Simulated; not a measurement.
## One crystal, many levels of theory: Ge2As4W (MoSi2N4-type monolayer)

What gap does each level of theory give for Ge2As4W (MoSi2N4-type monolayer), and in what time?

Main program and level: unnamed code; density functionals, hybrids and G0W0, plane waves, PAW.

### 1. Starting point

The cell holds 7 atoms: 1 W, 4 As and 2 Ge. Cell: a = 3.610 Å, b = 3.610 Å, c = 43.200 Å, α = 90.0°, β = 90.0°, γ = 120.0°. Vacuum lies along c.

As a file:

```cif
data_structure
_symmetry_space_group_name_H-M 'P 1'
_symmetry_Int_Tables_number 1
_cell_length_a 3.6099
_cell_length_b 3.6099
_cell_length_c 43.2000
_cell_angle_alpha 90.000
_cell_angle_beta 90.000
_cell_angle_gamma 120.000
_cell_volume 487.53
loop_
_atom_site_label
_atom_site_type_symbol
_atom_site_fract_x
_atom_site_fract_y
_atom_site_fract_z
_atom_site_occupancy
W1 W 0.00000 0.00000 0.50000 1
As2 As 0.33333 0.66667 0.53357 1
As3 As 0.33333 0.66667 0.46643 1
Ge4 Ge 0.33333 0.66667 0.58893 1
Ge5 Ge 0.33333 0.66667 0.41107 1
As6 As 0.66667 0.33333 0.61577 1
As7 As 0.66667 0.33333 0.38423 1
```

The structure was relaxed with LDA. The runs that relaxed it are not among those shown. Spin-orbit coupling is left out unless a step names it. The Coulomb interaction is cut off across the vacuum.

The logs state that the PAW files were generated under PBE.

### 2. LDA on the 6×6×1 mesh

Levels along a band path and on the mesh show where this functional puts the band edges.

This step: DFT, LDA, plane waves, PAW; PAW set soft_1.

Contents of input.yaml:

```yaml
crystal:
  lattice:
    - [3.6098771035, 0.0, 0.0]
    - [-1.8049385518, 3.1262452762, 0.0]
    - [0.0, 0.0, 43.2]
  atoms:
    - { symbol: W, position: [0.0, 0.0, 0.5] }
    - { symbol: As, position: [0.3333333333, 0.6666666667, 0.5335697027] }
    - { symbol: As, position: [0.3333333333, 0.6666666667, 0.4664302973] }
    - { symbol: Ge, position: [0.3333333333, 0.6666666667, 0.5889312921] }
    - { symbol: Ge, position: [0.3333333333, 0.6666666667, 0.4110687079] }
    - { symbol: As, position: [0.6666666667, 0.3333333333, 0.6157689906] }
    - { symbol: As, position: [0.6666666667, 0.3333333333, 0.3842310094] }
  periodic: [true, true, false]
kpoints:
  mp_grid: { grid: [6, 6, 1] }
  band_path:
    path:
      - [0, 0, 0]
      - [0.5, 0, 0]
      - [0.3333333333333, 0.3333333333333, 0]
      - [0, 0, 0]
    npoints: 10
hamiltonian:
  xc: lda
  pseudopotentials: { kind: paw, paw: { folder: soft_1 }, xc_functional: pbe }
scf:
  occupations: { method: fermi_dirac, width: 0.02 }
  n_extra_bands: 6
output:
  eigenvalues: true
  write_density: true
  write_potential: true
  elf: true
  volumetric_format: npy
```

Run with:

```bash
dft run input.yaml --threads 8 --pin off --max-ram 17510MiB --backend cpu --events-out ev --progress --plain --runs-dir out
```

Numbers of over 12 decimals in the logs are rounded to 6 here.

The program printed:

```text
scf.n_extra_bands = 6 over 51 filled bands (N_el = 102.0): the run solves 57 bands
Engine: dft, aarch64-unknown-linux-gnu
Pseudopotentials: kind: paw
Pseudopotential: W, paw, valence charge 14, recommended cutoff 420 eV (normal), soft_1/W.paw
Pseudopotential: As, paw, valence charge 15, recommended cutoff 420 eV (normal), soft_1/As.paw
Pseudopotential: Ge, paw, valence charge 14, recommended cutoff 420 eV (normal), soft_1/Ge.paw
Functional definition: SPW92
  exchange = slater_x
  correlation = pw_c
Crystal: 7 atoms, lattice volume = 487.528 Å³
Basis set: ecut = 420 eV, 9409 PW (Γ)
Bands: 57, of which v1, the nominal top of the filled ones, is band 51 counted from 1 (50 counted from 0)
Symmetry: 12 space group operations
Space group: P-6m2 (ITA 187), of the structure as read, at distance tolerance 7.9e-5 Å
k-points: 7 of 36 (time reversal used)
Non-local potential: W, projectors of the file, l = 0: 3, l = 1: 2, l = 2: 2, l = 3: 1
Non-local potential: As, projectors of the file, l = 0: 2, l = 1: 2, l = 2: 3, l = 3: 1
Non-local potential: Ge, projectors of the file, l = 0: 2, l = 1: 2, l = 2: 3, l = 3: 1
PAW form: soft (Blöchl's): semilocal exchange-correlation on the pseudo side does not see the compensation charge
PAW frozen core: W, regenerated for the run's functional, and the local potential with it (the file was generated under x = pbe(κ = 0.804, μ = 0.219515), c = pbe(β = 0.066725))
PAW frozen core: As, regenerated for the run's functional, and the local potential with it (the file was generated under x = pbe(κ = 0.804, μ = 0.219515), c = pbe(β = 0.066725))
PAW frozen core: Ge, regenerated for the run's functional, and the local potential with it (the file was generated under x = pbe(κ = 0.804, μ = 0.219515), c = pbe(β = 0.066725))
PAW one-centre angular grid: W, 590 points (default); XC on 64 Gauss nodes
PAW one-centre angular grid: As, 590 points (default); XC on 64 Gauss nodes
PAW one-centre angular grid: Ge, 590 points (default); XC on 64 Gauss nodes
Initial density: superposition of atomic densities (neutral atoms: chi_scale 0, normalization atom)
Initial wavefunctions: pseudopotential atomic-orbital guess
Functional: x = slater, c = lda
SCF iter   1: F=—  HF=-37657.101123 eV  |F-HF|=—  |Δ(HF+E_count)|=         —  Δρ=2.01e-2  dr2=3.27e0  ethr=3.10e-3  ⟨swp⟩=12.0  Hψ=1981  notcnv=0
preconditioner: auto → LDOS  [insulator: Δε(μ)=0.186 eV  Ē_g=7.769 eV  σ=0.020 eV  W_gap=0.98  n_scr=82 (ndim 8)  ℏωp=9.8 eV  f_vac=0.682  D(μ)=0.14/eV (n_scr^D=2)  ε∞_Penn≈2.6  β→1.0]
SCF iter   2: F=—  HF=-37657.239459 eV  |F-HF|=—  |Δ(HF+E_count)|=   1.38e-1  Δρ=1.27e-2  dr2=8.20e0  ethr=3.10e-3  ⟨swp⟩=5.3  Hψ=1032  notcnv=0  defer=10  recentre
SCF iter   3: F=—  HF=-37656.343732 eV  |F-HF|=—  |Δ(HF+E_count)|=   8.96e-1  Δρ=5.30e-3  dr2=1.76e-1  ethr=3.10e-3  ⟨swp⟩=4.0  Hψ=704  notcnv=0  defer=5
SCF iter   4: F=—  HF=-37656.318412 eV  |F-HF|=—  |Δ(HF+E_count)|=   2.53e-2  Δρ=2.39e-3  dr2=1.23e-1  ethr=1.73e-4  ⟨swp⟩=4.4  Hψ=809  notcnv=0  defer=9
SCF iter   5: F=—  HF=-37656.297767 eV  |F-HF|=—  |Δ(HF+E_count)|=   2.06e-2  Δρ=5.17e-4  dr2=3.92e-3  ethr=1.21e-4  ⟨swp⟩=3.9  Hψ=686  notcnv=0  defer=9
SCF iter   6: F=—  HF=-37656.297067 eV  |F-HF|=—  |Δ(HF+E_count)|=   7.00e-4  Δρ=2.07e-4  dr2=5.22e-4  ethr=3.84e-6  ⟨swp⟩=3.3  Hψ=786  notcnv=0  defer=9
SCF iter   7: F=—  HF=-37656.297073 eV  |F-HF|=—  |Δ(HF+E_count)|=   6.77e-6  Δρ=7.25e-5  dr2=4.82e-5  ethr=5.12e-7  ⟨swp⟩=3.3  Hψ=648  notcnv=0  defer=9
SCF iter   8: F=—  HF=-37656.297056 eV  |F-HF|=—  |Δ(HF+E_count)|=   1.70e-5  Δρ=1.77e-5  dr2=4.14e-6  ethr=4.72e-8  ⟨swp⟩=3.4  Hψ=803  notcnv=0  defer=9
SCF iter   9: F=—  HF=-37656.297058 eV  |F-HF|=—  |Δ(HF+E_count)|=   1.58e-6  Δρ=5.74e-6  dr2=2.51e-7  ethr=4.06e-9  ⟨swp⟩=3.6  Hψ=840  notcnv=0  defer=9
SCF iter  10: F=-37656.297058 eV  HF=-37656.297058 eV  |F-HF|=1.02e-9  |Δ(HF+E_count)|=   3.06e-7  Δρ=1.20e-6  dr2=8.62e-9  ethr=9.80e-11  ⟨swp⟩=12.1  Hψ=1476  notcnv=0
SCF 1 converged in 10 iterations: F = -37656.297058 eV  dr2 = 8.62e-9
[...]
NSCF: frozen V_eff on 31 k-points
WARN: The output density's exchange-correlation potential varies sharply where the density is thin. Do not read a vacuum level from v_tot or v_xc, or from such a field of the output density. On a cell that repeats whose density bears no net charge and no dipole along the vacuum's axis use v_es (v_loc + v_h of the components); under efield.dipole_correction with no amplitude use v_es + v_field, which holds any externa [...]
SCF converged after 10 iterations
Free energy (F): -37656.297058 eV
Harris-Foulkes:  -37656.297058 eV  (|F-HF|=1.02e-9)
Internal energy: -37656.297057 eV  (E = F + TS)
E sigma→0 (E₀):  -37656.297058 eV
Entropy (-TS):   -0.000001 eV (-0.000 meV/atom)
Fermi energy:    -4.831957 eV
--- Per-component energies (eV) ---
  E_band       = -2990.280349
  E_kinetic    = 1004.395842
  E_local      = -578002.313626  (includes V_loc(G=0)·N_el)
  E_nonlocal   = -1132.450114
  E_hartree    = 288517.362187
  E_xc         = -690.342348
  E_vxc        = -659.795166  (∫ρ·V_xc dr)
  E_paw        = -19925.010534  (= ΣΔE_a)
  E_vpaw       = -1234.811798  (= ΣTr[D̂ρ^β])
  E_aug_tail   = 0.000141  (compensation charges beyond the density's cutoff)
  E_ewald      = 272559.660574
  E_core_change = 12.400819  (= ΣΔE_core)
  E_smearing   = -0.000001  (= −TS)
  E_closure    = -0.000000  (closes the sum)
  Σ components = -37656.297058   (vs F -37656.297058, Δ=0.00e0)
--- Band table (eV; the first three rows and the last of 7) ---
  k-point 0: bands = [... 47 lower, -5.3762, -5.3504, -5.3504, -5.1964, -3.0023, -2.9897, -2.1026, -2.1026, ... 2 higher]
  k-point 1: bands = [... 47 lower, -6.0521, -5.9960, -5.9912, -5.3791, -3.0816, -2.9168, -2.4054, -2.1403, ... 2 higher]
  k-point 2: bands = [... 47 lower, -6.8414, -6.4721, -6.3300, -5.9636, -3.9984, -3.4769, -3.2603, -2.9549, ... 2 higher]
  k-point 6: bands = [... 47 lower, -7.0255, -6.9429, -6.8959, -5.0552, -4.6087, -4.2496, -3.1327, -2.6965, ... 2 higher]
```

Wall time 9.8 s (8 threads of Arm Neoverse V2, shared host); peak memory 1.8 GiB.

The column dr2 measures how far the density is from self-consistency, as an energy; F and HF (Harris–Foulkes) agree once it is small.

This step gave:

```
filled bands                    : 51
gap                             : 0.4466 eV
valence top at                  : K
conduction bottom at            : K
least direct gap                : 0.4466 eV
cell height                     : 43.20 Å
thickness between outer atoms   : 10.00 Å
ionisation potential (top face) : 5.055 eV
electron affinity (top face)    : 4.609 eV
```

Over mesh and path the gap is 0.447 eV, direct, at k = (0.333, 0.333, 0.000). The program's warnings for this run: xc potential rough in thin density.

### 3. LDA+SOC on the 9×9×1 mesh

This run has two-component orbitals with spin-orbit coupling.

This step: DFT, LDA with spin-orbit coupling, plane waves, PAW; PAW set soft_1.

Changes to input.yaml since step 2:

```diff
@@ -15,3 +15,3 @@
 kpoints:
-  mp_grid: { grid: [6, 6, 1] }
+  mp_grid: { grid: [9, 9, 1] }
   band_path:
@@ -25,11 +25,10 @@
   xc: lda
-  pseudopotentials: { kind: paw, paw: { folder: soft_1 }, xc_functional: pbe }
+  pseudopotentials: { kind: paw_fr, paw: { folder: soft_1 }, xc_functional: pbe }
 scf:
   occupations: { method: fermi_dirac, width: 0.02 }
-  n_extra_bands: 6
+  n_extra_bands: 12
+magnetization:
+  noncollinear: true
+  spin_orbit: true
 output:
   eigenvalues: true
-  write_density: true
-  write_potential: true
-  elf: true
-  volumetric_format: npy
```

The program printed:

```text
[...]
non-collinear run that drives no moment, with spin-orbit: no starting moment large enough to seed its density (crystal.atoms[].spin), no starting occupations that ask for one, no magnetisation constraint and no magnetic field, so the semilocal B_xc is pinned to zero
Crystal: 7 atoms, lattice volume = 487.528 Å³
Basis set: ecut = 420 eV, 9409 PW (Γ)
Bands: 114, of which v1, the nominal top of the filled ones, is band 102 counted from 1 (101 counted from 0)
Symmetry: 12 space group operations + 12 with time reversal
[...]
k-points: 12 of 81 (time reversal used)
Projection manifold: j_resolved (fully-relativistic pseudo-atomic orbitals)
[...]
SCF iter   1: F=—  HF=-37681.433460 eV  |F-HF|=—  |Δ(HF+E_count)|=         —  Δρ=2.01e-2  dr2=3.23e0  dr2_m=0.00e0 (ungated)  ethr=3.10e-3  |M|=0.00e0 ∫|m|=0.00e0 μB  |m|>n=0.0e0 m-floor=0.0e0 τ_xc=0.0e0  β_m=1.00  ⟨swp⟩=9.8  Hψ=7863  notcnv=0
[...]
site 3: m = (+0.0000, +0.0000, +0.0000) μB, |m| = 0.0000 μB  (R = 0.98 Å)
  site 4: m = (+0.0000, +0.0000, +0.0000) μB, |m| = 0.0000 μB  (R = 0.98 Å)
  site 5: m = (+0.0000, +0.0000, +0.0000) μB, |m| = 0.0000 μB  (R = 0.98 Å)
  site 6: m = (+0.0000, +0.0000, +0.0000) μB, |m| = 0.0000 μB  (R = 0.98 Å)
Free energy (F): -37680.627079 eV
[...]
Internal energy: -37680.626987 eV  (E = F + TS)
E sigma→0 (E₀):  -37680.627033 eV
Entropy (-TS):   -0.000092 eV (-0.013 meV/atom)
Fermi energy:    -4.728605 eV
[...]
--- Band table (eV; the first three rows and the last of 12) ---
  k-point 0: bands = [... 98 lower, -5.2314, -5.2314, -5.1126, -5.1126, -3.0114, -3.0114, -2.9986, -2.9986, ... 8 higher]
  k-point 1: bands = [... 98 lower, -5.6897, -5.6897, -5.1856, -5.1856, -2.8351, -2.8351, -2.6687, -2.6687, ... 8 higher]
  k-point 2: bands = [... 98 lower, -6.0941, -6.0941, -5.5783, -5.5783, -3.3062, -3.3062, -3.0643, -3.0643, ... 8 higher]
  k-point 11: bands = [... 98 lower, -6.9196, -6.8686, -5.3195, -4.8089, -4.6440, -4.6147, -4.3862, -4.1460, ... 8 higher]
[key lines of the parts left out:]
SCF converged after 9 iterations
Magnetization: |M| = 0.0000 μB,  M = (+0.0000, +0.0000, +0.0000) μB
```

Run time: 1.9 min. Hardware: 8 threads; peak memory 7.2 GiB.

Numbers from this step:

- filled bands: 102
- gap: 0.1649 eV
- valence top at: K
- conduction bottom at: K
- least direct gap: 0.1649 eV
- cell height: 43.20 Å
- thickness between outer atoms: 10.00 Å
- ionisation potential (top face): 4.809 eV
- electron affinity (top face): 4.644 eV

Over mesh and path the gap is 0.165 eV, direct, at k = (0.333, 0.333, 0.000). LDA+SOC against LDA: 0.165 − 0.447 = −0.282 eV. The runs also differ in mesh (6×6×1 and 9×9×1), so how much of this comes from spin-orbit coupling alone is not known.

### 4. r2SCAN on the 9×9×1 mesh

r2SCAN is a meta-GGA: it depends on the kinetic-energy density as well as on the density and its gradient.

This step: DFT, r2SCAN, plane waves, PAW; PAW set soft_1.

input.yaml, the sections that differ from step 3:

```yaml
kpoints:
  mp_grid: { grid: [9, 9, 1] }
  band_path:
    path: [[0.0, 0.0, 0.0], [0.5, 0.0, 0.0], [0.3333333333, 0.3333333333, 0.0]]
    npoints: 1
hamiltonian:
  xc: r2scan
  pseudopotentials: { kind: paw, paw: { folder: soft_1 } }
scf:
  occupations: { method: fixed }
  n_extra_bands: 6
# crystal, output: as in step 3
# magnetization: removed
```

The program printed:

```text
[...]
Crystal: 7 atoms, lattice volume = 487.528 Å³
Basis set: ecut = 500 eV, 12517 PW (Γ), exchange–correlation on 108×108×1280 points (64 copies of the dense FFT grid, shifted against one another)
Bands: 57, of which v1, the nominal top of the filled ones, is band 51 counted from 1 (50 counted from 0)
Symmetry: 12 space group operations
[...]
k-points: 12 of 81 (time reversal used)
[...]
--- Band table (eV; the first three rows and the last of 12) ---
  k-point 0: bands = [... 47 lower, -5.4338, -5.4016, -5.4016, -5.1480, -2.4039, -2.3722, -1.9194, -1.9194, ... 2 higher]
  k-point 1: bands = [... 47 lower, -6.0005, -5.8011, -5.7453, -5.2001, -2.4557, -2.3778, -1.7185, -1.7025, ... 2 higher]
  k-point 2: bands = [... 47 lower, -6.4621, -6.4006, -6.1912, -5.5749, -3.0092, -2.7324, -2.5414, -2.1538, ... 2 higher]
  k-point 11: bands = [... 47 lower, -7.1559, -7.0530, -6.9969, -4.9697, -4.4419, -3.9785, -2.7873, -2.3736, ... 2 higher]
[key lines of the parts left out:]
SCF converged after 11 iterations
Free energy (F): -38462.311389 eV
Fermi energy:    -4.969686 eV
```

Wall time 14 s (8 threads); peak memory 2.5 GiB.

This step gave:

| Quantity | Value |
| --- | --- |
| gap | 0.5278 eV |
| valence top at | K |
| conduction bottom at | K |
| least direct gap | 0.5278 eV |
| ionisation potential (top face) | 4.970 eV |
| electron affinity (top face) | 4.442 eV |

Over mesh and listed points the gap is 0.528 eV, direct, at k = (0.333, 0.333, 0.000). r2SCAN against LDA: 0.528 − 0.447 = +0.081 eV. The runs also differ in mesh (6×6×1 and 9×9×1) and plane-wave cutoff (420 eV and 500 eV), so how much of this comes from the functional alone is not known.

### 5. HSE06 on the 6×6×1 mesh

HSE06 mixes in a quarter of exact exchange at short range.

This step: DFT, HSE06, plane waves, PAW; PAW set soft_1.

Changes to input.yaml since step 4:

```diff
@@ -15,3 +15,3 @@
 kpoints:
-  mp_grid: { grid: [9, 9, 1] }
+  mp_grid: { grid: [6, 6, 1] }
   band_path:
@@ -20,3 +20,3 @@
 hamiltonian:
-  xc: r2scan
+  xc: hse06
   pseudopotentials: { kind: paw, paw: { folder: soft_1 } }
@@ -25,2 +25,3 @@
   n_extra_bands: 6
+  convergence: { dr2_threshold: 1.0e-10 }
 output:
```

The program printed:

```text
[...]
davidson cushion auto → on  (no smearing: the cushion is to keep the highest requested band from converging to the state above it; pin scf.eigensolver.cushion to override)
Crystal: 7 atoms, lattice volume = 487.528 Å³
Basis set: ecut = 420 eV, 9409 PW (Γ)
Bands: 57, of which v1, the nominal top of the filled ones, is band 51 counted from 1 (50 counted from 0)
Symmetry: 12 space group operations
[...]
k-points: 7 of 36 (time reversal used)
[...]
k-point 0: bands = [... 47 lower, -5.6261, -5.5915, -5.5915, -5.3347, -2.2150, -2.1876, -1.5749, -1.5749, ... 2 higher]
  k-point 1: bands = [... 47 lower, -6.3563, -6.2908, -6.2855, -5.5548, -2.5735, -2.3925, -1.7712, -1.5534, ... 2 higher]
  k-point 2: bands = [... 47 lower, -7.2275, -6.8298, -6.6527, -6.1813, -3.5259, -2.9581, -2.7660, -2.4817, ... 2 higher]
  k-point 6: bands = [... 47 lower, -7.4860, -7.3341, -7.2834, -5.0563, -4.3551, -3.7304, -2.4763, -2.1993, ... 2 higher]
  the weakly bound empty levels are not read free of the cell's end (exact_exchange)
[key lines of the parts left out:]
Free energy (F): -38407.399764 eV
Fermi energy:    -5.056300 eV
```

Elapsed: 1.9 min, on 8 threads; peak memory 9 GiB; 14 min of CPU time.

Numbers from this step:

- gap: 0.7012 eV
- valence top at: K
- conduction bottom at: K
- least direct gap: 0.7012 eV
- ionisation potential (top face): 5.056 eV
- electron affinity (top face): 4.355 eV
- exact-exchange fraction: 0.25

Over mesh and listed points the gap is 0.701 eV, direct, at k = (0.333, 0.333, 0.000). HSE06 against LDA: 0.701 − 0.447 = +0.254 eV, with the same mesh, files and cutoff, and both edges at the same k points. The program's warnings for this run: metallic iterate.

### 6. PBE0 on the 6×6×1 mesh

PBE0 mixes in a quarter of exact exchange at all distances.

This step: DFT, PBE0, plane waves, PAW; PAW set soft_1.

Changes to input.yaml since step 5:

```diff
@@ -20,3 +20,3 @@
 hamiltonian:
-  xc: hse06
+  xc: pbe0
   pseudopotentials: { kind: paw, paw: { folder: soft_1 } }
@@ -25,3 +25,2 @@
   n_extra_bands: 6
-  convergence: { dr2_threshold: 1.0e-10 }
 output:
```

The program printed:

```text
[...]
Crystal: 7 atoms, lattice volume = 487.528 Å³
Basis set: ecut = 420 eV, 9409 PW (Γ)
Bands: 57, of which v1, the nominal top of the filled ones, is band 51 counted from 1 (50 counted from 0)
Symmetry: 12 space group operations
[...]
k-points: 7 of 36 (time reversal used)
[...]
k-point 0: bands = [... 47 lower, -5.9570, -5.9194, -5.9194, -5.6683, -1.8949, -1.8668, -1.2230, -1.2230, ... 2 higher]
  k-point 1: bands = [... 47 lower, -6.6963, -6.6317, -6.6233, -5.8948, -2.2407, -2.0556, -1.4252, -1.1922, ... 2 higher]
  k-point 2: bands = [... 47 lower, -7.5834, -7.1862, -6.9975, -6.5338, -3.1948, -2.6219, -2.4260, -2.1285, ... 2 higher]
  k-point 6: bands = [... 47 lower, -7.8547, -7.6991, -7.6458, -5.3344, -4.0710, -3.4008, -2.1134, -1.8510, ... 2 higher]
  the weakly bound empty levels are not read free of the cell's end (exact_exchange)
[key lines of the parts left out:]
Free energy (F): -38404.758839 eV
Fermi energy:    -5.334412 eV
```

Wall time 1.8 min (8 threads); peak memory 9.7 GiB; 13 min of CPU time.

Numbers from this step:

```
gap                             : 1.263 eV
valence top at                  : K
conduction bottom at            : K
least direct gap                : 1.263 eV
ionisation potential (top face) : 5.334 eV
electron affinity (top face)    : 4.071 eV
exact-exchange fraction         : 0.25
```

Over mesh and listed points the gap is 1.263 eV, direct, at k = (0.333, 0.333, 0.000). PBE0 against HSE06: 1.263 − 0.701 = +0.562 eV, with the same mesh, files and cutoff, and both edges at the same k points. The program's warnings for this run: metallic iterate.

(Part 1 of 2 ends here.)

[Paths, hosts, dates, memory and timing lines, banners, echoed tables and standing remarks are left out of the program output.]

[Logs are printed without paths, hosts, clocks, repeated set-up lines and the standing remarks that a program may print on its own settings, such as how far it seeks lower states.]

[Runs of the session that timed out or met a known fault of the program may be left out.]

[Cells called generated may have been cut or substituted from an entry of the Crystallography Open Database or the Materials Project.]

[Hosts, paths, dates, database ids (printed as entryN), source tags and the programs' standing remarks are cut or masked in the printed files.]
